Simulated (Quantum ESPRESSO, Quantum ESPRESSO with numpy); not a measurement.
# KLiH2 (invented, alpha-NaFeO2 type): deformation potentials from strained cells, part 3 of 3

Aim: how do the band edges of KLiH2 (invented, alpha-NaFeO2 type) move and split under small strains? The cell was relaxed beforehand at this level; its volume lies 10.8 % under that of the starting entry.

Quantum ESPRESSO 7.5; DFT LDA, scalar-relativistic, plane waves, GBRV ultrasoft pseudopotentials.

So far. Step 2 (Ground state): At this level the gap is 2.83 eV on the k-mesh of the self-consistent run, which can miss the band edges. Step 3 (Effective masses): The refined gap is 2.792 eV, 33 meV under the value on the ground-state mesh, which misses an extremum.

### Step 15. Strained cell: along z, -1 %

Contents of bands.in:

```
&control
  verbosity = 'high'
   calculation = 'bands'
   prefix = 'x'
   outdir = './tmp'
   pseudo_dir = './pseudo'
/
&system
  nbnd = 14
   ibrav = 0
   nat = 4
   ntyp = 3
   ecutwfc = 45.0
   ecutrho = 270.0
   occupations = 'fixed'
/
&electrons
  diago_full_acc = .true.
  diago_thr_init = 1.0d-9
   conv_thr = 1.0d-10
   mixing_beta = 0.7
   electron_maxstep = 100
/
ATOMIC_SPECIES
 Li      6.9400  Li.upf
 K      39.0983  K.upf
 H       1.0080  H.upf
CELL_PARAMETERS angstrom
     1.656509490    0.956386200    5.597840401
    -1.656509490    0.956386200    5.597840401
     0.000000000   -1.912772400    5.597840401
ATOMIC_POSITIONS crystal
 Li     0.000000000   0.000000000   0.000000000
 K      0.500000000   0.500000000   0.500000000
 H      0.270077689   0.270077689   0.270077689
 H      0.729922311   0.729922311   0.729922311
K_POINTS crystal
 10
   0.000000000  0.000000000  0.000000000 1
   0.000000000  0.500000000  0.500000000 1
   0.500000000  0.000000000  0.500000000 1
   0.500000000  0.500000000  0.000000000 1
   0.000000000  0.000000000  0.500000000 1
   0.000000000  0.500000000  0.000000000 1
   0.500000000  0.000000000  0.000000000 1
   0.000000000  0.000000000  0.500000000 1
   0.000000000  0.500000000  0.000000000 1
   0.500000000  0.000000000  0.000000000 1
```

Command:

```
> OMP_NUM_THREADS=1 mpirun -n 4 pw.x -nk 4 -in bands.in > bands.out
```

Output:

```text
[banner, memory and clock lines left out]
Program PWSCF v.7.5

     Atomic positions and unit cell read from directory:
     ./tmp/x.save/

     Message from routine setup:
     using ibrav=0 with symmetry is DISCOURAGED, use correct ibrav instead

     G-vector sticks info

     bravais-lattice index     =            0
     lattice parameter (alat)  =      11.1789  a.u.
     unit-cell volume          =     359.0836 (a.u.)^3
     number of atoms/cell      =            4
     number of atomic types    =            3
     number of electrons       =        14.00
[...]
k = 0.8928-0.5154 0.3523 (  1844 PWs)   bands (ev):

   -41.2203 -26.8643 -11.4338 -10.4756 -10.4647   1.1401   1.6097   5.2486
     7.0672   8.4350  10.5235  10.9520  11.6471  12.0873

          k = 0.0000 1.0309 0.3523 (  1844 PWs)   bands (ev):

   -41.2203 -26.8643 -11.4338 -10.4756 -10.4647   1.1401   1.6097   5.2486
     7.0672   8.4350  10.5235  10.9520  11.6471  12.0873

     [... levels at further points cut ...]
          k = 0.8928 0.5154 0.1761 (  1838 PWs)   bands (ev):

   -41.2203 -26.8644 -11.4328 -10.4752 -10.4586   0.5381   2.3684   5.3683
     6.8971   7.9363   9.9903  10.9270  11.6632  13.9172

     XML data file, pseudopotentials, collected wavefunctions
```

Elapsed: 3.7 s, on 4 MPI ranks of Arm Neoverse V2, shared host; peak memory 0.16 GiB.

From the highest filled level of the list; bands 1 to 7 are filled. Levels at the listed points:

```tsv
k1	k2	k3	band 5 (eV)	band 6 (eV)	band 7 (eV)	band 8 (eV)	band 9 (eV)	band 10 (eV)
0	0	0	-12.59	-3.82	-0.7443	2.83	7.418	7.418
0	0.5	0.5	-12.83	-1.228	-0.7586	2.88	4.699	6.067
0.5	0	0.5	-12.83	-1.228	-0.7586	2.88	4.699	6.067
0.5	0.5	0	-12.83	-1.228	-0.7586	2.88	4.699	6.067
0	0	0.5	-12.83	-1.83	0	3	4.529	5.568
0	0.5	0	-12.83	-1.83	0	3	4.529	5.568
0.5	0	0	-12.83	-1.83	0	3	4.529	5.568
0	0	0.5	-12.83	-1.83	0	3	4.529	5.568
0	0.5	0	-12.83	-1.83	0	3	4.529	5.568
0.5	0	0	-12.83	-1.83	0	3	4.529	5.568
```

### Step 16. Deformation potentials

Levels of different cells share no zero. Differences between bands need none; single edges are taken against the potential at the nuclei and a deep semicore band.

This step: DFT LDA, scalar-relativistic, plane waves, GBRV ultrasoft pseudopotentials (Quantum ESPRESSO with numpy post-processing).

Numbers from this step:

```yaml
modulus_for_uniform_scaling_voigt: 22.9 GPa
conduction_volume_potential: 2.14 eV, from the deepest semicore band
valence_volume_potential: 1.907 eV, from the deepest semicore band
longitudinal_constants: 30.6, 30.6, 62.1 GPa, along x, y and z of the run's Cartesian frame, ions relaxed
effective_acoustic_potentials: 4.32, 2.94 eV, electrons and holes, as the scattering model takes them: the volume part, with a shear part where a uniaxial potential or b and d were obtained; below cubic symmetry the r.m.s. over the strain directions that were run, each counted once
bulk_modulus: 22.3 GPa
volume_deformation_potential_of_the_gap: 0.232 eV, dE_gap/dlnV
pressure_coefficient_of_the_gap: -36 meV/GPa
```

Central differences at +-0.01; hydro per unit volume strain; mean over a degenerate set; potential at the nuclei: smooth potential under a Gaussian of 0.2 Å, mean over atoms; neither reference gives absolute potentials. Deformation, by row:

```tsv
strain	band	point	kx (Å⁻¹)	ky (Å⁻¹)	kz (Å⁻¹)	dE/d(strain), from the electrostatic potential at the nuclei (eV)	the same from the deepest semicore band (eV)	lowest branch less the mean (eV)	highest branch less the mean (eV)
hydro	conduction	Γ	0	0	0	0.391	2.14	-	-
hydro	conduction	F	0.948	0.547	-0.37	1.133	2.882	-	-
hydro	conduction	L	0	-1.095	0.185	1.74	3.488	-	-
hydro	valence	L	0	-1.095	0.185	0.159	1.907	-	-
xx	conduction	Γ	0	0	0	2.171	5.216	-	-
xx	conduction	F	0.948	0.547	-0.37	1.415	4.46	-	-
xx	conduction	F	0	-1.095	-0.37	0.333	3.378	-	-
xx	conduction	L	0	-1.095	0.185	3.881	6.926	-	-
xx	conduction	L	-0.948	0.547	0.185	1.323	4.368	-	-
xx	valence	L	0	-1.095	0.185	4.035	7.08	-	-
xx	valence	L	-0.948	0.547	0.185	-2.523	0.523	-	-
zz	conduction	Γ	0	0	0	-2.771	-3.178	-	-
zz	conduction	F	0.948	0.547	-0.37	1.389	0.981	-	-
zz	conduction	L	0	-1.095	0.185	0.977	0.57	-	-
zz	valence	L	0	-1.095	0.185	1.066	0.658	-	-
```

One per cent more volume, by uniform scaling, moves the gap of 2.79 eV by +2 meV.

### Step 17. Summary of results

```yaml
modulus_for_uniform_scaling_voigt: 22.9 GPa
conduction_volume_potential: 2.14 eV, from the deepest semicore band
valence_volume_potential: 1.907 eV, from the deepest semicore band
longitudinal_constants: 30.6, 30.6, 62.1 GPa, along x, y and z of the run's Cartesian frame, ions relaxed
effective_acoustic_potentials: 4.32, 2.94 eV, electrons and holes, as the scattering model takes them: the volume part, with a shear part where a uniaxial potential or b and d were obtained; below cubic symmetry the r.m.s. over the strain directions that were run, each counted once
bulk_modulus: 22.3 GPa
volume_deformation_potential_of_the_gap: 0.232 eV, dE_gap/dlnV
pressure_coefficient_of_the_gap: -36 meV/GPa
```

**Reading.** The gap changes by 0.23 eV per unit of uniform volume strain, and by -36 meV per GPa of hydrostatic pressure. The gap hardly moves with uniform scaling of the cell. Pressure strains the axes unevenly, so the pressure coefficient follows from the strain along each axis and is not the volume potential over the bulk modulus. Differences between bands need no reference. Shifts of a single edge depend on the reference, and neither one used here is absolute. The structure was built on a prototype and is not known to exist; its stability against other structures was not tested. Below cubic symmetry pressure strains the axes unequally, so the pressure coefficient is built from the potentials along the axes and differs from −a/B.

[Launcher and loader lines and one remark on files are left out of these logs.]

[Logs are printed without paths, hosts, clocks, repeated set-up lines and the standing remarks that a program may print on its own settings, such as how far it seeks lower states.]

[Hosts, paths, dates, database ids (printed as entryN), source tags and the programs' standing remarks are cut or masked in the printed files.]
